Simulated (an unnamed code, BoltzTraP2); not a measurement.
# Ge2TeS (invented, alpha-NaFeO2 type): band edges, effective masses and transport

How do electrons and holes move in Ge2TeS (invented, alpha-NaFeO2 type)? Find the band edges, their curvature and the transport coefficients against doping.

Method: DFT PBEsol, scalar-relativistic, plane waves, PAW, in the unnamed code.

This is a report of a sequence of runs, with most program output left out.

## Step 1: The structure

It takes space group R-3m (No. 166, trigonal). Conventional cell: a = 3.896 Å, b = 3.896 Å, c = 19.087 Å, α = 90.00°, β = 90.00°, γ = 120.00°. Nearest to S lie 6 Ge at 2.75 Å. Nearest to Te lie 6 Ge at 2.75 Å. Nearest to Ge lie 3 S at 2.75 Å and 3 Te at 2.75 Å. Farther neighbours and most contacts between anions are not listed.

Coordinates:

```cif
data_structure
_symmetry_space_group_name_H-M 'P 1'
_symmetry_Int_Tables_number 1
_cell_length_a 6.7483
_cell_length_b 6.7483
_cell_length_c 6.7483
_cell_angle_alpha 33.557
_cell_angle_beta 33.557
_cell_angle_gamma 33.557
_cell_volume 83.64
loop_
_atom_site_label
_atom_site_type_symbol
_atom_site_fract_x
_atom_site_fract_y
_atom_site_fract_z
_atom_site_occupancy
S1 S 0.00000 0.00000 0.00000 1
Te2 Te 0.50000 0.50000 0.50000 1
Ge3 Ge 0.25000 0.25000 0.25000 1
Ge4 Ge 0.75000 0.75000 0.75000 1
```

## Step 2: A first look on a coarse mesh

A cheap first run: it tells metal from semiconductor and sets the mesh and the occupations of what follows.

File input.yaml:

```yaml
crystal:
  lattice:
    - [1.948079, 1.124724, 6.3624]
    - [-1.948079, 1.124724, 6.3624]
    - [0.0, -2.249448, 6.3624]
  atoms:
    - { symbol: S, position: [1.0, 0.0, 0.0] }
    - { symbol: Te, position: [0.5, 0.5, 0.5] }
    - { symbol: Ge, position: [0.25, 0.25, 0.25] }
    - { symbol: Ge, position: [0.75, 0.75, 0.75] }
kpoints:
  mp_grid: { grid: [6, 6, 6] }
hamiltonian:
  xc: pbesol
scf:
  occupations: { method: gaussian, width: 0.1 }
output:
  forces: true
  stress: true
  eigenvalues: true
```

Launch:

```sh
dft run input.yaml --threads 2 --pin off --max-ram 5120MiB --backend cpu --events-out ev --progress --plain --runs-dir out
```

The job ended after 2.2 s (2 threads of Arm Neoverse V2, shared host; peak memory 0.39 GiB; 4.2 s of CPU time).

Numbers from this step:

```yaml
free_energy: -16293.6134 eV
energy_at_zero_smearing: -16293.6121 eV
smearing_term_ts: 0.002757 eV
pressure: 5.959 GPa
energy_per_atom: -4073.4030 eV
volume_per_atom: 20.91 Å³
gap_on_the_ground_state_mesh: 0 eV
```

Force by atom:

| atom | x (eV/Å) | y (eV/Å) | z (eV/Å) | size |
| --- | --- | --- | --- | --- |
| S1 | 0.00 | 0.00 | 0.00 | 0.00 |
| Te2 | 0.00 | 0.00 | 0.00 | 0.00 |
| Ge3 | 0.00 | 0.00 | 1.74 | 1.74 |
| Ge4 | 0.00 | 0.00 | -1.74 | 1.74 |

The cell starts compressed (6.0 GPa), and the mesh shows no gap.

## Step 3: Rough relaxation

The start is far from rest, so a rough relaxation on the coarse mesh comes first.

input.yaml: that of step 2 with these lines changed.

```diff
@@ -20 +20,6 @@
   eigenvalues: true
+relax:
+  adjacent_minimum: "off"
+  f_tol: 0.05
+  max_steps: 80
+  cell: { stress_tol: 0.5 }
```

Wall time 9 s (2 threads); peak memory 0.41 GiB.

Step by step:

| step | energy less that of the first step (eV) | largest force component (eV/Å) | pressure (GPa) | volume (Å³) |
| --- | --- | --- | --- | --- |
| 1 | 0.0000 | 1.7391 | 5.96 | 83.64 |
| 2 | -0.3817 | 0.1190 | 0.25 | 88.53 |
| 3 | -0.3845 | 0.0039 | 0.05 | 88.83 |
| 4* | -0.3853 | 0.0038 | 0.05 | 88.83 |

Relaxation steps marked * repeat the geometry before them on a plane-wave basis chosen anew for their cell, so energy and pressure can jump there.

The run keeps the 12 symmetry operations that it works with, so distortions that break them were not tested.

| conventional cell, symmetrised | before | after | change |
| --- | --- | --- | --- |
| a (Å) | 3.896 | 3.993 | +2.5 % |
| b (Å) | 3.896 | 3.993 | +2.5 % |
| c (Å) | 19.087 | 19.295 | +1.1 % |
| volume (Å³/atom) | 20.91 | 22.21 | +6.2 % |

The atoms that moved most (Å, as changes of fractional coordinates times the final cell):

| atom | dx | dy | dz | length |
| --- | --- | --- | --- | --- |
| Ge4 | 0.000 | 0.000 | -0.184 | 0.184 |
| Ge3 | 0.000 | 0.000 | 0.184 | 0.184 |

Numbers from this step:

* free energy: -16293.9987 eV
* energy at zero smearing: -16293.9978 eV
* smearing term TS: 0.001812 eV
* pressure: 0.05374 GPa
* energy per atom: -4073.4995 eV
* volume per atom: 22.21 Å³

The relaxation ends with a largest force component of 0.0038 eV/Å and a pressure of 0.05 GPa.

## Step 4: Relaxing the structure

Band edges move by tens of meV for each per cent of volume, so cell and ions are relaxed before anything is read from the bands.

File input.yaml:

```yaml
crystal:
  lattice:
    - [1.9967480858, 1.1528230448, 6.4317719433]
    - [-1.9967480858, 1.1528230448, 6.4317719433]
    - [0.0, -2.3056460897, 6.4317719433]
  atoms:
    - { symbol: S, position: [1.0, 0.0, 0.0] }
    - { symbol: Te, position: [0.5, 0.5, 0.5] }
    - { symbol: Ge, position: [0.2595123095, 0.2595123095, 0.2595123095] }
    - { symbol: Ge, position: [0.7404876905, 0.7404876905, 0.7404876905] }
kpoints:
  mp_grid: { grid: [12, 12, 12] }
hamiltonian:
  xc: pbesol
scf:
  occupations: { method: gaussian, width: 0.1 }
output:
  forces: true
  stress: true
  eigenvalues: true
relax:
  adjacent_minimum: "off"
  f_tol: 0.005
  max_steps: 80
  cell: { stress_tol: 0.05 }
```

The job ended after 46 s (2 threads; peak memory 0.66 GiB; 91 s of CPU time).

Relaxation path:

| step | energy less that of the first step (eV) | largest force component (eV/Å) | pressure (GPa) | volume (Å³) |
| --- | --- | --- | --- | --- |
| 1 | 0.0000 | 0.0366 | -0.04 | 88.83 |
| 2 | -0.0002 | 0.0404 | 0.09 | 88.71 |
| 3 | -0.0004 | 0.0019 | 0.01 | 88.80 |
| 4* | -0.0004 | 0.0019 | 0.01 | 88.80 |

Relaxation steps marked * repeat the geometry before them on a plane-wave basis chosen anew for their cell, so energy and pressure can jump there.

The run keeps the 12 symmetry operations that it works with, so distortions that break them were not tested.

| conventional cell, symmetrised | before | after | change |
| --- | --- | --- | --- |
| a (Å) | 3.993 | 3.986 | -0.2 % |
| b (Å) | 3.993 | 3.986 | -0.2 % |
| c (Å) | 19.295 | 19.358 | +0.3 % |
| volume (Å³/atom) | 22.21 | 22.20 | -0.0 % |

Numbers from this step:

```
free energy                         : -16294.0032 eV
energy at zero smearing             : -16294.0030 eV
pressure                            : 0.005580 GPa
energy per atom                     : -4073.5008 eV
volume per atom                     : 22.20 Å³
VBM k                               : 0, -0.5, -0.5
CBM k                               : 0, -0.5, -0.5
gap on the ground-state mesh        : 0.02247 eV
direct gap on the ground-state mesh : 0.02247 eV
```

The cell shrank by 0.0 % in volume. From the first step to the last the energy fell by 0.000 eV, across changes of basis, and the largest move was 0.005 Å (Ge4 and 1 other atom alike).

## Step 5: Tight relaxation

The runs that follow take small differences, which need a base closer to rest than an ordinary relaxation gives.

File input.yaml:

```yaml
crystal:
  lattice:
    - [1.9932101133, 1.1507803954, 6.4525805149]
    - [-1.9932101133, 1.1507803954, 6.4525805149]
    - [0.0, -2.3015607909, 6.4525805149]
  atoms:
    - { symbol: S, position: [1.0, 0.0, 0.0] }
    - { symbol: Te, position: [0.5, 0.5, 0.5] }
    - { symbol: Ge, position: [0.2592405447, 0.2592405447, 0.2592405447] }
    - { symbol: Ge, position: [0.7407594553, 0.7407594553, 0.7407594553] }
kpoints:
  mp_grid: { grid: [12, 12, 12] }
hamiltonian:
  xc: pbesol
scf:
  occupations: { method: fermi_dirac, width: 0.025 }
output:
  forces: true
  stress: true
  eigenvalues: true
relax:
  adjacent_minimum: "off"
  f_tol: 0.001
  max_steps: 60
  cell: { stress_tol: 0.01 }
```

Wall time 45 s (2 threads); peak memory 0.67 GiB; 90 s of CPU time.

Little changed from the start: no atom moved by 0.005 Å and no cell edge by 0.1 %.

Numbers from this step:

```yaml
free_energy: -16294.0031 eV
pressure: 4.68e-4 GPa
energy_per_atom: -4073.5007 eV
gap_on_the_ground_state_mesh: 0.02316 eV
direct_gap_on_the_ground_state_mesh: 0.02316 eV
```

## Step 6: Bands over the whole zone

A mesh of 18×18×18 points at fixed density shows where the extrema lie and feeds the interpolation.

File input.yaml:

```yaml
crystal:
  lattice:
    - [1.9933859313, 1.150881904, 6.4523176954]
    - [-1.9933859313, 1.150881904, 6.4523176954]
    - [0.0, -2.3017638081, 6.4523176954]
  atoms:
    - { symbol: S, position: [1.0, 0.0, 0.0] }
    - { symbol: Te, position: [0.5, 0.5, 0.5] }
    - { symbol: Ge, position: [0.259225913, 0.259225913, 0.259225913] }
    - { symbol: Ge, position: [0.740774087, 0.740774087, 0.740774087] }
kpoints:
  mp_grid: { grid: [12, 12, 12] }
  band_path:
    path:
      - [[0.0, 0.0, 0.0], [0.5, 0.5, 0.5], [0.81212343, 0.18787657, 0.5]]
      - [[0.5, -0.18787657, 0.18787657], [0.5, 0.0, 0.0], [0.0, 0.0, 0.0], [0.34393829, -0.34393829, 0.0]]
      - [[0.65606171, 0.0, 0.34393829], [0.5, 0.0, 0.5], [0.0, 0.0, 0.0]]
    npoints: 8
hamiltonian:
  xc: pbesol
scf:
  occupations: { method: fermi_dirac, width: 0.025 }
  n_extra_bands: 10
output:
  eigenvalues: true
  boltztrap: { nscf_kmesh: [18, 18, 18] }
checkpoint:
  read: start.run
  write: ck
  compress: false
  write_wavefunctions: false
  write_every: 100000
```

Wall time 36 s (2 threads); peak memory 0.96 GiB.

Numbers from this step:

* gap on the ground-state mesh: 0.02317 eV
* direct gap on the ground-state mesh: 0.02317 eV

The electronic bands at the labelled points (eV, zero at the Fermi level of the run; # counts the bands kept):

| point | #3 | #4 | #5 | #6 | #7 | #8 | #9 | #10 |
| --- | --- | --- | --- | --- | --- | --- | --- | --- |
| Γ | -2.38 | -1.35 | -1.35 | -0.04 | 0.19 | 0.19 | 0.19 | 3.95 |
| halfway | -1.97 | -1.47 | -1.47 | -0.62 | 0.64 | 0.64 | 1.05 | 3.10 |
| T | -1.56 | -1.56 | -1.53 | -1.00 | 1.52 | 1.52 | 1.94 | 1.94 |
| halfway | -3.25 | -2.96 | -2.50 | -1.87 | 1.67 | 2.13 | 2.55 | 2.70 |
| H2 | -4.20 | -3.68 | -2.15 | -2.10 | 1.73 | 2.00 | 2.86 | 4.00 |
| jump to H0 | -4.20 | -3.68 | -2.15 | -2.10 | 1.73 | 2.00 | 2.86 | 4.00 |
| halfway | -4.76 | -4.39 | -1.37 | -1.03 | 0.71 | 1.11 | 3.54 | 4.64 |
| L | -4.26 | -3.06 | -2.99 | -2.86 | 2.81 | 3.03 | 3.14 | 3.22 |
| halfway | -2.89 | -2.38 | -2.27 | -1.02 | 0.82 | 1.79 | 2.42 | 3.42 |
| Γ | -2.38 | -1.35 | -1.35 | -0.04 | 0.19 | 0.19 | 0.19 | 3.95 |
| halfway | -3.81 | -1.84 | -1.04 | -0.61 | 0.55 | 0.96 | 1.13 | 4.17 |
| S0 | -4.69 | -3.41 | -2.73 | -1.10 | 0.76 | 2.49 | 2.80 | 4.12 |
| jump to S2 | -4.69 | -3.41 | -2.73 | -1.10 | 0.76 | 2.49 | 2.80 | 4.12 |
| halfway | -4.11 | -3.21 | -2.91 | -1.11 | 0.49 | 1.52 | 2.50 | 3.33 |
| F | -4.33 | -2.09 | -1.94 | -0.01 | 0.01 | 0.34 | 0.39 | 2.30 |
| halfway | -2.98 | -2.28 | -2.03 | -1.24 | 1.77 | 1.77 | 2.00 | 2.86 |
| Γ | -2.38 | -1.35 | -1.35 | -0.04 | 0.19 | 0.19 | 0.19 | 3.95 |

No band crosses the Fermi level on this path.

## Step 7: Search between mesh points

An extremum need not lie on a mesh point. Small steps around each candidate give slope and curvature, and a Newton step moves towards the true extremum.

input.yaml, the sections that differ from step 6:

```yaml
kpoints:
  mp_grid: { grid: [12, 12, 12] }
output:
  eigenvalues: true
  eigenstates:
    kpoints:
      - [0.333333333, 0.333333333, -0.5]
      - [0.349623959, 0.317042708, -0.5]
      - [0.34273873, 0.34273873, -0.518810794]
      - [0.386063861, 0.386063861, -0.447269473]
      - [0.351503165, 0.328464742, -0.51330124]
      - [0.338201925, 0.315163502, -0.48669876]
      - [0.382138659, 0.359100235, -0.462713886]
      - [0.307566432, 0.284528008, -0.537286114]
      - [0.377270067, 0.377270067, -0.476015127]
      - [0.30269784, 0.30269784, -0.550587354]
      - [0.317042708, 0.349623959, -0.5]
      - [0.323927936, 0.323927936, -0.481189206]
      - [0.280602806, 0.280602806, -0.552730527]
      - [0.315163502, 0.338201925, -0.48669876]
      - [0.328464742, 0.351503165, -0.51330124]
      - [0.284528008, 0.307566432, -0.537286114]
      - [0.359100235, 0.382138659, -0.462713886]
      - [0.2893966, 0.2893966, -0.523984873]
      - [0.363968827, 0.363968827, -0.449412646]
# crystal, hamiltonian, scf, checkpoint: as in step 6
```

Run time: 11 s. Hardware: 2 threads; peak memory 0.65 GiB; 22 s of CPU time.

## Step 8: Search between mesh points

input.yaml, the sections that differ from step 7:

```yaml
output:
  eigenvalues: true
  eigenstates:
    kpoints:
      - [0.296657363, 0.296657363, -0.559107109]
      - [0.302087572, 0.291227155, -0.559107109]
      - [0.299792495, 0.299792495, -0.565377374]
      - [0.314234206, 0.314234206, -0.541530266]
      - [0.302713974, 0.295034499, -0.563540856]
      - [0.298280227, 0.290600752, -0.554673362]
      - [0.312925805, 0.30524633, -0.546678404]
      - [0.288068396, 0.280388921, -0.571535813]
      - [0.311302941, 0.311302941, -0.551112151]
      - [0.286445532, 0.286445532, -0.57596956]
      - [0.291227155, 0.302087572, -0.559107109]
      - [0.293522231, 0.293522231, -0.552836844]
      - [0.279080521, 0.279080521, -0.576683951]
      - [0.290600752, 0.298280227, -0.554673362]
      - [0.295034499, 0.302713974, -0.563540856]
      - [0.280388921, 0.288068396, -0.571535813]
      - [0.30524633, 0.312925805, -0.546678404]
      - [0.282011785, 0.282011785, -0.567102067]
      - [0.306869194, 0.306869194, -0.542244658]
# crystal, kpoints, hamiltonian, scf, checkpoint: as in step 7
```

It took 11 s on 2 threads; peak memory 0.65 GiB; 22 s of CPU time.

## Step 9: Effective masses

Central differences along 13 directions give the curvature at each extremum. Two step lengths are used, which the caption names.

input.yaml, the sections that differ from step 8:

```yaml
output:
  eigenvalues: true
  eigenstates:
    kpoints:
      - [0.0, -0.5, -0.5]
      - [0.002538058, -0.502538058, -0.5]
      - [0.001465348, -0.498534652, -0.502930697]
      - [0.008215346, -0.491784654, -0.491784654]
      - [0.002830836, -0.50075852, -0.502072316]
      - [0.00075852, -0.502830836, -0.497927684]
      - [0.007603805, -0.495985551, -0.494190873]
      - [-0.004014449, -0.507603805, -0.505809127]
      [... 257 more points cut here ...]
# crystal, kpoints, hamiltonian, scf, checkpoint: as in step 8
```

It took 22 s on 2 threads; peak memory 0.64 GiB; 43 s of CPU time.

This step gave:

```yaml
gap: 0.0232 eV
least_direct_gap_at_the_extrema: 0.0232 eV
```

Principal masses from central differences at 0.008 and 0.03 1/Å; none where several bands meet, where no mass tensor could be fitted or where the gap at the point is too small for a parabola. Band extrema:

| band | point | k1 | k2 | k3 | valleys in the zone | degeneracy | E - E_VBM (eV) | direct gap there (eV) | m1 (m_e) | m2 (m_e) | m3 (m_e) | DOS mass of one valley (m_e) | conductivity mass (m_e) | non-parabolicity (1/eV) |
| --- | --- | --- | --- | --- | --- | --- | --- | --- | --- | --- | --- | --- | --- | --- |
| conduction | F | 0 | -0.5 | -0.5 | 3 | 1 | 0.0232 | 0.0232 | - | - | - | - | - | - |
| conduction | Γ | 0 | 0 | 0 | 1 | 2 | 0.1999 | 0.2223 | - | - | - | - | - | - |
| conduction | (0.32,0.32,0.47) | 0.3166 | 0.3166 | 0.4673 | 6 | 1 | 0.2117 | 0.7153 | 0.0714 | 0.12 | 0.179 | 0.115 | 0.107 | 2.3 |
| valence | F | 0 | -0.5 | -0.5 | 3 | 1 | 0 | 0.0232 | - | - | - | - | - | - |
| valence | Γ | 0 | 0 | 0 | 1 | 1 | -0.0224 | 0.2223 | 0.0128 | 0.0128 | 0.0728 | 0.0228 | 0.0176 | 4.4 |

Cartesian directions of the cell; blank where a level close by bends the branch within the step. Directional masses, by row:

| band | point | branch from the edge | offset from the edge (eV) | m along 100 (m_e) | m along 010 (m_e) | m along 001 (m_e) | m along 110 (m_e) | m along 101 (m_e) | m along 011 (m_e) | m along 111 (m_e) |
| --- | --- | --- | --- | --- | --- | --- | --- | --- | --- | --- |
| conduction | Γ | 1 | 0 | - | - | 0.448 | - | - | - | - |
| conduction | Γ | 2 | 0 | - | - | 0.448 | - | - | - | - |
| conduction | Γ | 3 | 0.0047 | 0.0157 | 0.0156 | 0.0716 | 0.0157 | 0.0267 | 0.0306 | 0.0202 |
| conduction | (0.32,0.32,0.47) | 1 | 0 | 0.119 | 0.0739 | 0.164 | 0.0916 | 0.139 | 0.0844 | 0.0943 |
| valence | Γ | 1 | 0 | 0.0129 | 0.0129 | 0.0787 | 0.0129 | 0.0216 | 0.0215 | 0.0176 |

The refined gap is 0.023 eV, within a few meV of the value on the ground-state mesh. Spin–orbit coupling is left out, and with these heavy atoms it can move the edges and change the masses.

(Part 1 of 2 ends here.)

[Launcher and loader lines and one remark on files are left out of these logs.]

[Logs are printed without paths, hosts, clocks, repeated set-up lines and the standing remarks that a program may print on its own settings, such as how far it seeks lower states.]

[Hosts, paths, dates, database ids (printed as entryN), source tags and the programs' standing remarks are cut or masked in the printed files.]
